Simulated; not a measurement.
# BC3 (honeycomb, ordered): the gap up the ladder of methods, part 2 of 2

Wanted: a ladder of band gaps for BC3 (honeycomb, ordered), cheapest first.

Density functionals, hybrids and G0W0, plane waves, PAW. Known limits of the many-body steps: not at the basis limit; coarse mesh for a sheet.

So far. Step 4 (HSE06 on the 3×3×1 mesh): The gap stands +1.19 eV against PBE. Step 5 (PBE0 on the 3×3×1 mesh): The gap stands +1.93 eV against PBE.

In doubt: masses and optical values from hybrid runs of this build are listed as unsure (step 7), which bears on the screening that GW takes from such a start.

## (6) G0W0@PBE, 3×3×1 mesh, 368 empty bands, screening to 45 eV, PAW set soft_1 files

G0W0 replaces the xc potential by the self-energy, built once from these orbitals. Only a window of levels is corrected, while the sums run over the empty bands that the input names. This step takes PAW set soft_1 files.

This step: G0W0 on PBE, plane waves, PAW; PAW set soft_1.

Contents of input.yaml:

```yaml
crystal:
  lattice:
    - [5.1713065328, 0.0, 0.0]
    - [-2.5856532664, 4.4784828281, 0.0]
    - [0.0, 0.0, 23.2]
  atoms:
    - { symbol: B, position: [0.3333333333, 0.6666666667, 0.5] }
    - { symbol: B, position: [0.6666666667, 0.3333333333, 0.5] }
    - { symbol: C, position: [0.1586495647, 0.3172991293, 0.5] }
    - { symbol: C, position: [0.3172991293, 0.1586495647, 0.5] }
    - { symbol: C, position: [0.1586495647, 0.8413504353, 0.5] }
    - { symbol: C, position: [0.8413504353, 0.1586495647, 0.5] }
    - { symbol: C, position: [0.6827008707, 0.8413504353, 0.5] }
    - { symbol: C, position: [0.8413504353, 0.6827008707, 0.5] }
  periodic: [true, true, false]
kpoints:
  mp_grid: { grid: [3, 3, 1] }
hamiltonian:
  xc: pbe
  pseudopotentials: { kind: paw, paw: { folder: soft_1 } }
scf:
  occupations: { method: fixed }
  convergence: { dr2_threshold: 1.0e-10 }
gw:
  n_empty_bands: 368
  ecut_chi: 45.0
  qp_bands: [v2, c2]
  qp_kpoints: band_edges
  screening: { model: contour_deformation }
```

On the command line:

```
$ dft run input.yaml --threads 4 --pin off --max-ram 17510MiB --backend cpu --events-out ev --progress --plain --runs-dir out
```

Numbers of over 12 decimals in the logs are rounded to 6 here.

The program printed:

```text
[...]
Crystal: 8 atoms, lattice volume = 537.303 Å³
Basis set: ecut = 420 eV, 10475 PW (Γ)
Bands: 23, of which v1, the nominal top of the filled ones, is band 15 counted from 1 (14 counted from 0)
Symmetry: 24 space group operations
[...]
k-points: 3 of 9
[...]
1    16     -4.7424    -7.6745    -3.4743   -11.8910  0.6678    -3.9517    -4.0001  root
     1    17     -1.2471    -8.4053    -4.5333   -14.0140  0.6593    -0.0628    -0.1717  root ?
     2    14     -7.8771   -14.6946     2.0666   -12.4529  0.6452    -8.0540    -8.0521  root
     2    15     -7.8771   -14.6946     2.0666   -12.4529  0.6452    -8.0540    -8.0521  root
     2    16     -3.0985    -8.3905    -3.8736   -13.1319  0.6495    -2.1681    -2.2308  root
     2    17     -3.0985    -8.3905    -3.8736   -13.1319  0.6495    -2.1681    -2.2308  root
[key lines of the parts left out:]
SCF converged after 10 iterations
Free energy (F): -1815.872097 eV
Fermi energy:    -5.539736 eV
```

Wall time 21 s (4 threads of Arm Neoverse V2, shared host); peak memory 2.1 GiB; 80 s of CPU time.

Numbers from this step:

```
bands summed                                 : 383
plane waves in the screening matrix          : 355
G0W0 gap on the mesh                         : 1.572 eV
k of the valence top                         : 0, 0, 0
k of the conduction bottom                   : 0, 0.3333, 0
starting gap on the mesh                     : 0.7973 eV
least direct G0W0 gap on the computed points : 2.456 eV
```

The gap on the mesh goes from 0.80 eV to 1.57 eV, a correction of +0.78 eV. Between the two edge states, bare exchange in place of the xc potential would open the gap by 7.86 eV, and correlation takes back 7.08 eV. The start differs from the 0.66 eV found before because this mesh misses an edge.

## (7) G0W0@HSE06, 3×3×1 mesh, 171 empty bands, screening to 27 eV, PAW set soft_1 files

One-shot GW remembers its start. Another functional's orbitals and levels show by how much. Bands and cutoff are not those of the step before, so part of the change comes from them.

This step: G0W0 on HSE06, plane waves, PAW; PAW set soft_1.

input.yaml: that of step 6 with these lines changed.

```diff
@@ -18,3 +18,3 @@
 hamiltonian:
-  xc: pbe
+  xc: hse06
   pseudopotentials: { kind: paw, paw: { folder: soft_1 } }
@@ -22,6 +22,5 @@
   occupations: { method: fixed }
-  convergence: { dr2_threshold: 1.0e-10 }
 gw:
-  n_empty_bands: 368
-  ecut_chi: 45.0
+  n_empty_bands: 171
+  ecut_chi: 27.0
   qp_bands: [v2, c2]
```

The program printed:

```text
[...]
Crystal: 8 atoms, lattice volume = 537.303 Å³
Basis set: ecut = 420 eV, 10475 PW (Γ)
Bands: 23, of which v1, the nominal top of the filled ones, is band 15 counted from 1 (14 counted from 0)
Symmetry: 24 space group operations
[...]
k-points: 3 of 9
[...]
SCF iter   6: F=-1815.865678 eV  HF=-1815.865677 eV  |F-HF|=1.51e-6  |Δ(HF+E_count)|=   9.78e-5  Δρ=4.93e-5  dr2=6.00e-6  ethr=3.89e-7  ⟨swp⟩=7.0  Hψ=286  notcnv=0
[...]
1    16     -4.4624    -7.4290    -2.8877   -11.2977  0.7385    -3.4306    -3.4814  root
     1    17     -0.6591    -8.2279    -3.5980   -13.0626  0.7491     0.6971     0.5777  root ?
     2    14     -8.4596   -14.7031     1.9393   -12.9303  0.7000    -8.2952    -8.2932  root
     2    15     -8.4596   -14.7031     1.9393   -12.9303  0.7000    -8.2952    -8.2932  root
     2    16     -2.7028    -8.1114    -3.1513   -12.3621  0.7111    -1.5516    -1.6035  root
     2    17     -2.7028    -8.1114    -3.1513   -12.3621  0.7111    -1.5516    -1.6035  root
[key lines of the parts left out:]
Free energy (F): -1816.108942 eV
Fermi energy:    -6.495958 eV
```

Run time: 2 min. Hardware: 4 threads; peak memory 1.4 GiB; 7.1 min of CPU time.

Numbers from this step:

| Item | Value |
| --- | --- |
| bands summed | 186 |
| plane waves in the screening matrix | 175 |
| G0W0 gap on the mesh | 2.596 eV |
| k of the valence top | 0, 0, 0 |
| k of the conduction bottom | 0, 0.3333, 0 |
| starting gap on the mesh | 2.034 eV |
| least direct G0W0 gap on the computed points | 3.089 eV |

Against the run with 3×3×1 mesh, 368 empty bands, screening to 45 eV, PAW set soft_1 files on PBE, the gap moves by +1.02 eV, while the start moved by +1.24 eV.

## (8) Gap and cost by level

Times are wall times on 4 threads of Arm Neoverse V2, shared host, good to a factor of about two. G0W0 rows are gaps on the mesh, lowered by the amount that the mesh misses the start's edges, a rough step that assumes the same correction there, and left as they are where G0W0 moved an edge; those marked * are gaps on the mesh alone. Each GW time includes its own self-consistent start, and the row with a band path holds that path's cost.

```csv
level,mesh,"empty bands, cutoff",gap (eV),least direct gap (eV),time
PBE,6×6×1,-,0.66,1.54,3.7 s
r2SCAN,6×6×1,-,0.90,1.79,6 s
HSE06,3×3×1,-,1.85,2.31,35 s
PBE0,3×3×1,-,2.59,3.02,34 s
G0W0@PBE*,3×3×1,"368, 45 eV",1.57,-,21 s
G0W0@HSE06*,3×3×1,"171, 27 eV",2.60,-,2 min
```

## (9) Summary of results

```json
{
 "PBE": "0.66 eV",
 "r2SCAN": "0.90 eV",
 "HSE06": "1.85 eV",
 "PBE0": "2.59 eV",
 "G0W0@PBE": "1.57 eV (383 bands, on the mesh alone)",
 "G0W0@HSE06": "2.60 eV (186 bands, on the mesh alone)",
 "how G0W0 is read": "gap on the mesh, lowered by the amount that the mesh misses the start's edges, a rough step that assumes the same correction there",
 "known limits": "not at the basis limit; coarse mesh for a sheet"
}
```

No functional comes within 0.25 eV of G0W0@PBE. Of the functionals, HSE06 lies nearest G0W0@PBE (+0.28 eV). The G0W0 values span 1.02 eV over their starting points, which themselves span 1.24 eV; the highest and lowest are at different counts of bands, so the spread is not like for like. PBE0 lies 0.74 eV above HSE06, from the long-range exchange that HSE06 screens away. The G0W0 rows differ in bands and cutoff, so their differences hold a basis part of either sign. Bands and cutoff are finite, so the gap is not at the basis limit. The miss can reach some tenths of an eV and take either sign; the mesh is an error of its own. Mesh or cutoff lie under what a gap needs, so these runs test behaviour and cost; their gaps are not to be quoted. The mesh in the plane is coarse for a sheet; gap and any exciton binding can still move on denser ones.

[Paths, hosts, dates, memory and timing lines, banners, echoed tables and standing remarks are left out of the program output.]

[Logs are printed without paths, hosts, clocks, repeated set-up lines and the standing remarks that a program may print on its own settings, such as how far it seeks lower states.]

[Runs of the session that timed out or met a known fault of the program may be left out.]

[Cells called generated may have been cut or substituted from an entry of the Crystallography Open Database or the Materials Project.]

[Hosts, paths, dates, database ids (printed as entryN), source tags and the programs' standing remarks are cut or masked in the printed files.]
